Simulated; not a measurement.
## Ba on Pb(100): change of the work function

How does Ba on the top site change the work function of Pb(100) as the layer fills?

Calculated with an electronic-structure code; plane-wave DFT, PBE, built-in PAW, in the first sound run; inputs show where later runs differ.

### 1. Starting point

The cell holds 4 atoms: 4 Pb. Cell: a = 3.500 Å, b = 3.500 Å, c = 25.425 Å, α = 90.0°, β = 90.0°, γ = 90.0°. Vacuum lies along c.

### 2. The clean slab

The bare slab comes first, as the zero from which every change is counted. The two lowest layers are held at bulk places and the upper ones relax. The dipole correction removes the false field that a one-sided slab makes across the periodic vacuum, so each face gets a flat vacuum level of its own.

File input.yaml:

```yaml
crystal:
  lattice:
    - [3.5001785669, 0.0, 0.0]
    - [0.0, 3.5001785669, 0.0]
    - [0.0, 0.0, 25.425]
  atoms:
    - { symbol: Pb, position: [0.5, 0.5, 0.3539823009] }
    - { symbol: Pb, position: [0.0, 0.0, 0.4513274336] }
    - { symbol: Pb, position: [0.5, 0.5, 0.5486725664] }
    - { symbol: Pb, position: [0.0, 0.0, 0.6460176991] }
kpoints:
  mp_grid: { grid: [9, 9, 1] }
hamiltonian:
  xc: pbe
scf:
  occupations: { method: fermi_dirac, width: 0.1 }
  convergence: { dr2_threshold: 1.0e-08 }
efield:
  axis: 3
  dipole_correction: true
  ramp_position: 0.97
  ramp_width: 0.06
relax:
  f_tol: 0.02
  max_steps: 60
  constraints: [{ sites: [0, 1] }]
output:
  write_potential: true
  write_density: true
  volumetric_format: npy
```

Run with:

```console
$ dft run input.yaml --threads 4 --pin off --max-ram 12288MiB --backend cpu --events-out ev --progress --plain --runs-dir out
```

Numbers of over 12 decimals in the logs are rounded to 6 here.

The log of the run:

```text
Engine: dft, aarch64-unknown-linux-gnu
Pseudopotentials: kind: paw
Pseudopotential: Pb, paw, valence charge 14, recommended cutoff 420 eV (normal), Pb.paw
Functional definition: PBE
  parameter kappa = 0.804
  parameter beta = 0.066725
  exchange = pbe_x(kappa = kappa, mu = beta*pi^2/3)
  correlation = pbe_c(beta = beta)
Crystal: 4 atoms, lattice volume = 311.488 Å³
Basis set: ecut = 420 eV, 6073 PW (Γ), exchange–correlation on 48×48×360 points (8 copies of the dense FFT grid, shifted against one another)
Bands: 34, of which v1, the nominal top of the filled ones, is band 28 counted from 1 (27 counted from 0)
Symmetry: 8 space group operations
k-points: 15 of 81
Non-local potential: Pb, projectors of the file, l = 0: 2, l = 1: 2, l = 2: 2, l = 3: 2
PAW form: soft (Blöchl's): semilocal exchange-correlation on the pseudo side does not see the compensation charge
PAW one-centre angular grid: Pb, 590 points (default); XC on 64 Gauss nodes
Initial density: superposition of atomic densities (neutral atoms: chi_scale 0, normalization atom), corrected by the library's trained network
Initial wavefunctions: pseudopotential atomic-orbital guess
Functional: x = pbe(κ = 0.804, μ = 0.219515), c = pbe(β = 0.066725)
SCF iter   1: F=—  HF=-47625.217844 eV  |F-HF|=—  |Δ(HF+E_count)|=         —  Δρ=1.16e-3  dr2=1.37e-2  ethr=1.77e-3  p=0.000 e·Å  D=2.40e-15 V/Å  ΔV_dip=-0.00 eV  dr2_dipole=1.68e-10  V_vac-E_F(+/−)=3.52/3.52 eV  ⟨swp⟩=7.7  Hψ=2326  notcnv=0
efield: sawtooth ramp at fractional position 0.9700 (set: `efield.ramp_position`, or a place that a band, a saddle search or an elastic batch's reference lends), width 0.0600; the density the first Hamiltonian is built on has a dipole p = 0.000 e·Å; the dipole correction subtracts the counter field D = 2.40e-15 V/Å, which shifts the + side's vacuum level by -0.00 eV against the − side's; the planar-averaged density in the ramp window peaks in size at 6.1e-6 e/Å³
preconditioner: auto → LDOS  [insulator: Δε(μ)=0.349 eV  Ē_g=15.807 eV  σ=0.100 eV  W_gap=0.58  n_scr=52 (ndim 8)  ℏωp=15.7 eV  f_vac=0.550  D(μ)=1.53/eV (n_scr^D=6)  ε∞_Penn≈2.0  β→1.0]
SCF iter   2: F=—  HF=-47625.217530 eV  |F-HF|=—  |Δ(HF+E_count)|=   3.13e-4  Δρ=4.62e-4  dr2=3.82e-3  ethr=2.44e-5  p=-0.000 e·Å  D=-3.52e-6 V/Å  ΔV_dip=0.00 eV  dr2_dipole=2.11e-8  V_vac-E_F(+/−)=3.75/3.75 eV  ⟨swp⟩=2.8  Hψ=1143  notcnv=0  defer=1
SCF iter   3: F=—  HF=-47625.217316 eV  |F-HF|=—  |Δ(HF+E_count)|=   2.15e-4  Δρ=2.58e-4  dr2=6.02e-4  ethr=6.82e-6  p=0.000 e·Å  D=6.08e-6 V/Å  ΔV_dip=-0.00 eV  dr2_dipole=1.83e-8  V_vac-E_F(+/−)=3.71/3.71 eV  ⟨swp⟩=2.5  Hψ=925  notcnv=0  defer=1
SCF iter   4: F=—  HF=-47625.217243 eV  |F-HF|=—  |Δ(HF+E_count)|=   7.29e-5  Δρ=4.49e-5  dr2=1.53e-5  ethr=1.07e-6  p=0.000 e·Å  D=1.07e-6 V/Å  ΔV_dip=-0.00 eV  dr2_dipole=1.39e-10  V_vac-E_F(+/−)=3.72/3.72 eV  ⟨swp⟩=2.0  Hψ=855  notcnv=0  defer=1
SCF iter   5: F=—  HF=-47625.217227 eV  |F-HF|=—  |Δ(HF+E_count)|=   1.57e-5  Δρ=1.42e-5  dr2=1.09e-6  ethr=2.73e-8  p=0.000 e·Å  D=4.14e-7 V/Å  ΔV_dip=-0.00 eV  dr2_dipole=4.66e-13  V_vac-E_F(+/−)=3.72/3.72 eV  ⟨swp⟩=2.8  Hψ=960  notcnv=0  defer=1
SCF iter   6: F=—  HF=-47625.217251 eV  |F-HF|=—  |Δ(HF+E_count)|=   2.42e-5  Δρ=3.29e-6  dr2=7.17e-8  ethr=1.95e-9  p=-0.000 e·Å  D=-6.10e-8 V/Å  ΔV_dip=0.00 eV  dr2_dipole=4.22e-12  V_vac-E_F(+/−)=3.73/3.73 eV  ⟨swp⟩=2.8  Hψ=1020  notcnv=0  defer=1
SCF iter   7: F=-47625.217251 eV  HF=-47625.217251 eV  |F-HF|=5.89e-10  |Δ(HF+E_count)|=   3.09e-8  Δρ=1.19e-6  dr2=7.64e-9  ethr=1.79e-11  p=-0.000 e·Å  D=-4.91e-8 V/Å  ΔV_dip=0.00 eV  dr2_dipole=1.58e-12  V_vac-E_F(+/−)=3.73/3.73 eV  ⟨swp⟩=10.1  Hψ=3750  notcnv=0
SCF 1 converged in 7 iterations: F = -47625.217251 eV  dr2 = 7.64e-9
  greatest PAW one-centre occupation: 0.978 electrons in one spin orbital (limit 2), on the Pb atom at site 3 (counted from 0), in its partial waves of l = 2
relax step   1: F+E_penalty+E_count = -47625.21725127 eV  Δ(F+E_penalty+E_count) = +0.000e0 eV  max|allowed force component| = 4.716e-1 eV/Å  Δτ_max = 0.0000 Å  (7 SCF iters, accepted)
Initial density: handed on by an earlier stage of this run
Initial wavefunctions: those handed on with the density
iter 1 solved again at ethr=6.26e-5 eV; its pass at ethr=3.10e-3 eV (dr2=3.51e-2 eV) is discarded
SCF iter   1: F=—  HF=-47625.261358 eV  |F-HF|=—  |Δ(HF+E_count)|=         —  Δρ=1.49e-3  dr2=3.58e-2  ethr=6.26e-5  p=0.000 e·Å  D=6.95e-8 V/Å  ΔV_dip=-0.00 eV  dr2_dipole=8.76e-3  V_vac-E_F(+/−)=3.73/3.73 eV  ⟨swp⟩=1.1  Hψ=2315  notcnv=0  defer=1
efield: sawtooth ramp at fractional position 0.9700 (set: `efield.ramp_position`, or a place that a band, a saddle search or an elastic batch's reference lends), width 0.0600; the density the first Hamiltonian is built on has a dipole p = 0.000 e·Å; the dipole correction subtracts the counter field D = 6.95e-8 V/Å, which shifts the + side's vacuum level by -0.00 eV against the − side's; the planar-averaged density in the ramp window peaks in size at 8.0e-7 e/Å³
preconditioner: auto → LDOS  [insulator: Δε(μ)=0.335 eV  Ē_g=15.803 eV  σ=0.100 eV  W_gap=0.66  n_scr=52 (ndim 8)  ℏωp=15.7 eV  f_vac=0.546  D(μ)=1.60/eV (n_scr^D=6)  ε∞_Penn≈2.0  β→1.0]
SCF iter   2: F=—  HF=-47625.259389 eV  |F-HF|=—  |Δ(HF+E_count)|=   1.97e-3  Δρ=4.41e-4  dr2=4.23e-3  ethr=6.26e-5  p=-0.003 e·Å  D=-1.84e-3 V/Å  ΔV_dip=0.05 eV  dr2_dipole=2.98e-4  V_vac-E_F(+/−)=3.79/3.74 eV  ⟨swp⟩=1.7  Hψ=542  notcnv=0  defer=1
SCF iter   3: F=—  HF=-47625.259010 eV  |F-HF|=—  |Δ(HF+E_count)|=   3.79e-4  Δρ=1.75e-4  dr2=4.43e-4  ethr=7.55e-6  p=-0.001 e·Å  D=-4.76e-4 V/Å  ΔV_dip=0.01 eV  dr2_dipole=5.66e-7  V_vac-E_F(+/−)=3.73/3.72 eV  ⟨swp⟩=2.7  Hψ=889  notcnv=0  defer=1
SCF iter   4: F=—  HF=-47625.258974 eV  |F-HF|=—  |Δ(HF+E_count)|=   3.61e-5  Δρ=4.84e-5  dr2=1.75e-5  ethr=7.91e-7  p=-0.001 e·Å  D=-3.87e-4 V/Å  ΔV_dip=0.01 eV  dr2_dipole=2.93e-6  V_vac-E_F(+/−)=3.73/3.72 eV  ⟨swp⟩=2.7  Hψ=932  notcnv=0  defer=1
SCF iter   5: F=—  HF=-47625.258947 eV  |F-HF|=—  |Δ(HF+E_count)|=   2.70e-5  Δρ=1.01e-5  dr2=4.41e-7  ethr=3.12e-8  p=-0.001 e·Å  D=-3.77e-4 V/Å  ΔV_dip=0.01 eV  dr2_dipole=7.09e-8  V_vac-E_F(+/−)=3.73/3.72 eV  ⟨swp⟩=2.1  Hψ=890  notcnv=0  defer=1
SCF iter   6: F=—  HF=-47625.258976 eV  |F-HF|=—  |Δ(HF+E_count)|=   2.89e-5  Δρ=3.16e-6  dr2=1.54e-7  ethr=7.87e-10  p=-0.001 e·Å  D=-3.77e-4 V/Å  ΔV_dip=0.01 eV  dr2_dipole=5.79e-8  V_vac-E_F(+/−)=3.73/3.72 eV  ⟨swp⟩=2.1  Hψ=939  notcnv=0  defer=1
SCF iter   7: F=-47625.258976 eV  HF=-47625.258976 eV  |F-HF|=6.91e-10  |Δ(HF+E_count)|=  5.82e-11  Δρ=7.46e-7  dr2=3.75e-9  ethr=1.79e-11  p=-0.001 e·Å  D=-3.70e-4 V/Å  ΔV_dip=0.01 eV  dr2_dipole=5.44e-10  V_vac-E_F(+/−)=3.73/3.72 eV  ⟨swp⟩=8.4  Hψ=3864  notcnv=0
SCF 2 converged in 7 iterations: F = -47625.258976 eV  dr2 = 3.75e-9
  greatest PAW one-centre occupation: 0.978 electrons in one spin orbital (limit 2), on the Pb atom at site 0 (counted from 0), in its partial waves of l = 2
relax step   2: F+E_penalty+E_count = -47625.25897594 eV  Δ(F+E_penalty+E_count) = -4.172e-2 eV  max|allowed force component| = 8.561e-2 eV/Å  Δτ_max = 0.1942 Å  (7 SCF iters, accepted)
SCF iter   1: F=—  HF=-47625.260695 eV  |F-HF|=—  |Δ(HF+E_count)|=         —  Δρ=3.23e-4  dr2=1.58e-3  ethr=2.73e-5  p=-0.001 e·Å  D=-3.70e-4 V/Å  ΔV_dip=0.01 eV  dr2_dipole=3.63e-4  V_vac-E_F(+/−)=3.74/3.73 eV  ⟨swp⟩=4.3  Hψ=1427  notcnv=0  defer=1
efield: sawtooth ramp at fractional position 0.9700 (set: `efield.ramp_position`, or a place that a band, a saddle search or an elastic batch's reference lends), width 0.0600; the density the first Hamiltonian is built on has a dipole p = -0.001 e·Å; the dipole correction subtracts the counter field D = -3.70e-4 V/Å, which shifts the + side's vacuum level by +0.01 eV against the − side's; the planar-averaged density in the ramp window peaks in size at 7.8e-7 e/Å³
preconditioner: auto → LDOS  [insulator: Δε(μ)=0.300 eV  Ē_g=15.802 eV  σ=0.100 eV  W_gap=0.63  n_scr=52 (ndim 8)  ℏωp=15.7 eV  f_vac=0.546  D(μ)=1.65/eV (n_scr^D=6)  ε∞_Penn≈2.0  β→1.0]
SCF iter   2: F=—  HF=-47625.260606 eV  |F-HF|=—  |Δ(HF+E_count)|=   8.89e-5  Δρ=9.19e-5  dr2=1.99e-4  ethr=2.82e-6  p=-0.001 e·Å  D=-8.08e-4 V/Å  ΔV_dip=0.02 eV  dr2_dipole=4.31e-9  V_vac-E_F(+/−)=3.75/3.73 eV  ⟨swp⟩=1.1  Hψ=631  notcnv=0  defer=1
SCF iter   3: F=—  HF=-47625.260587 eV  |F-HF|=—  |Δ(HF+E_count)|=   1.91e-5  Δρ=4.06e-5  dr2=2.44e-5  ethr=3.55e-7  p=-0.001 e·Å  D=-6.15e-4 V/Å  ΔV_dip=0.02 eV  dr2_dipole=5.88e-7  V_vac-E_F(+/−)=3.74/3.72 eV  ⟨swp⟩=2.9  Hψ=962  notcnv=0  defer=1
SCF iter   4: F=—  HF=-47625.260566 eV  |F-HF|=—  |Δ(HF+E_count)|=   2.12e-5  Δρ=1.02e-5  dr2=6.17e-7  ethr=4.36e-8  p=-0.001 e·Å  D=-5.56e-4 V/Å  ΔV_dip=0.01 eV  dr2_dipole=1.02e-7  V_vac-E_F(+/−)=3.74/3.73 eV  ⟨swp⟩=2.7  Hψ=940  notcnv=0  defer=1
SCF iter   5: F=—  HF=-47625.260594 eV  |F-HF|=—  |Δ(HF+E_count)|=   2.87e-5  Δρ=2.42e-6  dr2=3.01e-8  ethr=1.10e-9  p=-0.001 e·Å  D=-5.53e-4 V/Å  ΔV_dip=0.01 eV  dr2_dipole=1.43e-9  V_vac-E_F(+/−)=3.74/3.73 eV  ⟨swp⟩=2.0  Hψ=898  notcnv=0  defer=1
SCF iter   6: F=-47625.260594 eV  HF=-47625.260594 eV  |F-HF|=8.05e-9  |Δ(HF+E_count)|=   2.77e-8  Δρ=7.36e-7  dr2=7.56e-9  ethr=1.79e-11  p=-0.001 e·Å  D=-5.52e-4 V/Å  ΔV_dip=0.01 eV  dr2_dipole=2.85e-9  V_vac-E_F(+/−)=3.74/3.73 eV  ⟨swp⟩=9.2  Hψ=3587  notcnv=0
SCF 3 converged in 6 iterations: F = -47625.260594 eV  dr2 = 7.56e-9
relax step   3: F+E_penalty+E_count = -47625.26059425 eV  Δ(F+E_penalty+E_count) = -1.618e-3 eV  max|allowed force component| = 7.828e-3 eV/Å  Δτ_max = 0.0412 Å  (6 SCF iters, accepted)
NSCF: frozen V_eff on 15 k-points
the band table was solved once a step of the walk had ended and its energy, with any forces and stress, was formed, with the checks that follow a solve (2601 applications of the Hamiltonian). They found nothing against the state; the energy, forces and stress were not computed again (output.eigenvalues in the input reference)
SCF converged after 6 iterations
Free energy (F): -47625.260594 eV
Harris-Foulkes:  -47625.260594 eV  (|F-HF|=8.05e-9)
Internal energy: -47625.203042 eV  (E = F + TS)
E sigma→0 (E₀):  -47625.231818 eV
Entropy (-TS):   -0.057552 eV (-14.388 meV/atom)
Fermi energy:    2.044991 eV
Dipole field:    D = -0.000494 V/Å  (p = -0.000851 e·Å, saw-weighted, corrected)
Work function:   Φ+ = 3.7400 eV   Φ− = 3.7274 eV
Levels:          The Fermi level and band energies are counted from a zero that moves with the ramp; work functions are not
--- Per-component energies (eV) ---
  E_band       = -649.225492
  E_kinetic    = 1152.853739
  E_local      = -40635.833998  (includes V_loc(G=0)·N_el)
  E_nonlocal   = 1398.064950
  E_hartree    = 19651.001352
  E_xc         = -881.201510
  E_vxc        = -527.329328  (∫ρ·V_xc dr)
  E_paw        = -41622.232326  (= ΣΔE_a)
  E_vpaw       = -1338.982204  (= ΣTr[D̂ρ^β])
  E_aug_tail   = 0.000194  (compensation charges beyond the density's cutoff)
  E_efield     = 0.000000  (sawtooth field / dipole correction)
  E_vefield    = 0.002469  (∫n·V_field dr)
  E_ewald      = 13312.144556
  E_smearing   = -0.057552  (= −TS)
  E_closure    = -0.000000  (closes the sum)
  Σ components = -47625.260594   (vs F -47625.260594, Δ=0.00e0)
--- Forces (eV/Å), atoms counted from 1 ---
  atom   1  Pb     0.00000000     0.00000000     0.18044349
  atom   2  Pb    -0.00000000     0.00000000    -0.19416792
  atom   3  Pb     0.00000000     0.00000000     0.00589815
  atom   4  Pb     0.00000000     0.00000000     0.00782756
  max |Σ_I F_I| component: 1.27e-6 eV/Å
--- Band table (eV; the first three rows and the last of 15) ---
  k-point 0: bands = [... 24 lower, -0.5789, 1.3368, 3.7096, 4.5166, 4.5166, 5.2547, 5.2958, 5.2958, ... 2 higher]
  k-point 1: bands = [... 24 lower, -0.4210, 1.2903, 2.9417, 3.3738, 4.6954, 4.7439, 4.8815, 5.4600, ... 2 higher]
  k-point 2: bands = [... 24 lower, -0.0748, 0.5212, 1.2290, 2.1647, 3.3430, 4.3123, 5.0555, 5.2159, ... 2 higher]
  k-point 14: bands = [... 24 lower, -0.7134, -0.3797, 0.0606, 0.1341, 1.3110, 1.8639, 2.4568, 3.1906, ... 2 higher]
--- Relaxed structure (3 steps of the walk, 3 accepted, 0 SCFs on fresh bases) ---
  F+E_penalty+E_count = -47625.26059425 eV   max|allowed force component| = 7.828e-3 eV/Å
  atoms:
    - { symbol: Pb, position: [0.5, 0.5, 0.3539823009] }
    - { symbol: Pb, position: [0.0, 0.0, 0.451327] }
    - { symbol: Pb, position: [0.5, 0.5, 0.557934] }
    - { symbol: Pb, position: [6.728979052708953e-18, 0.0, 0.650786] }
```

It took 9.6 s on 4 threads of Arm Neoverse V1, shared host; peak memory 0.61 GiB.

Step by step:

| step | energy less that of the first step (eV) | largest force component (eV/Å) |
| --- | --- | --- |
| 1 | 0.0000 | 0.4716 |
| 2 | -0.0417 | 0.0856 |
| 3 | -0.0433 | 0.0078 |

Forces are held to the 8 operations that the run works with; a distortion that breaks them can't arise in this run.

The atoms that moved most (Å):

| atom | dx | dy | dz | length |
| --- | --- | --- | --- | --- |
| Pb3 | 0.000 | 0.000 | 0.235 | 0.235 |
| Pb4 | 0.000 | 0.000 | 0.121 | 0.121 |

Final coordinates:

```cif
data_structure
_symmetry_space_group_name_H-M 'P 1'
_symmetry_Int_Tables_number 1
_cell_length_a 3.5002
_cell_length_b 3.5002
_cell_length_c 25.4250
_cell_angle_alpha 90.000
_cell_angle_beta 90.000
_cell_angle_gamma 90.000
_cell_volume 311.49
loop_
_atom_site_label
_atom_site_type_symbol
_atom_site_fract_x
_atom_site_fract_y
_atom_site_fract_z
_atom_site_occupancy
Pb1 Pb 0.50000 0.50000 0.35398 1
Pb2 Pb 0.00000 0.00000 0.45133 1
Pb3 Pb 0.50000 0.50000 0.55793 1
Pb4 Pb 0.00000 0.00000 0.65079 1
```

This step gave:

```yaml
energy_at_zero_smearing: -47625.2318 eV
work_function_upper_face: 3.740 eV
dipole_along_the_normal: -8.51e-4 e·Å
```

Running mean over 2.475 Å of the planar mean; the ramp of the sawtooth is left out. The electron's electrostatic potential energy less the Fermi level by z:

z (Å), electron's electrostatic potential energy less the Fermi level (eV) and a bar from the least value:
```
      3.0       3.73 ##############################
      3.5       3.73 ##############################
      4.0       3.73 ##############################
      4.5       3.72 ##############################
      5.0       3.72 ##############################
      5.5       3.69 ##############################
      6.0       3.62 ##############################
      6.5       3.39 #############################
      7.0       2.55 ##########################
      7.5       0.37 ####################
      8.0      -2.33 ############
      8.5      -4.54 #####
      9.0      -5.37 ##
      9.5      -5.55 ##
     10.0      -5.58 ##
     10.5      -5.59 ##
     11.0      -5.57 ##
     11.5      -5.47 ##
     12.0      -5.05 ###
     12.5      -4.46 #####
     13.0      -4.40 #####
     13.5      -4.81 ####
     14.0      -5.46 ##
     14.5      -5.80 #
     15.0      -6.15 
     15.5      -6.19 
     16.0      -5.98 #
     16.5      -5.50 ##
     17.0      -4.69 #####
     17.5      -2.56 ###########
     18.0       0.14 ###################
     18.5       2.43 ##########################
     19.0       3.36 #############################
     19.5       3.62 ##############################
     20.0       3.70 ##############################
     20.5       3.73 ##############################
     21.0       3.74 ##############################
     21.5       3.74 ##############################
     22.0       3.74 ##############################
```

The relaxation took 3 steps and lowered the energy by 0.043 eV; the largest force on the free atoms ends at 0.0078 eV/Å.

The work function of the upper face is 3.74 eV.

[end of part 1 of 6]

[Logs are printed without paths, hosts, clocks, repeated set-up lines and the standing remarks that a program may print on its own settings, such as how far it seeks lower states.]

[Hosts, paths, dates, database ids (printed as entryN), source tags and the programs' standing remarks are cut or masked in the printed files.]

[Maps of the electrostatic potential energy from the program leave out the sawtooth potential of an applied field or a dipole correction, so their vacuum need not be flat; planar profiles and work functions include it.]
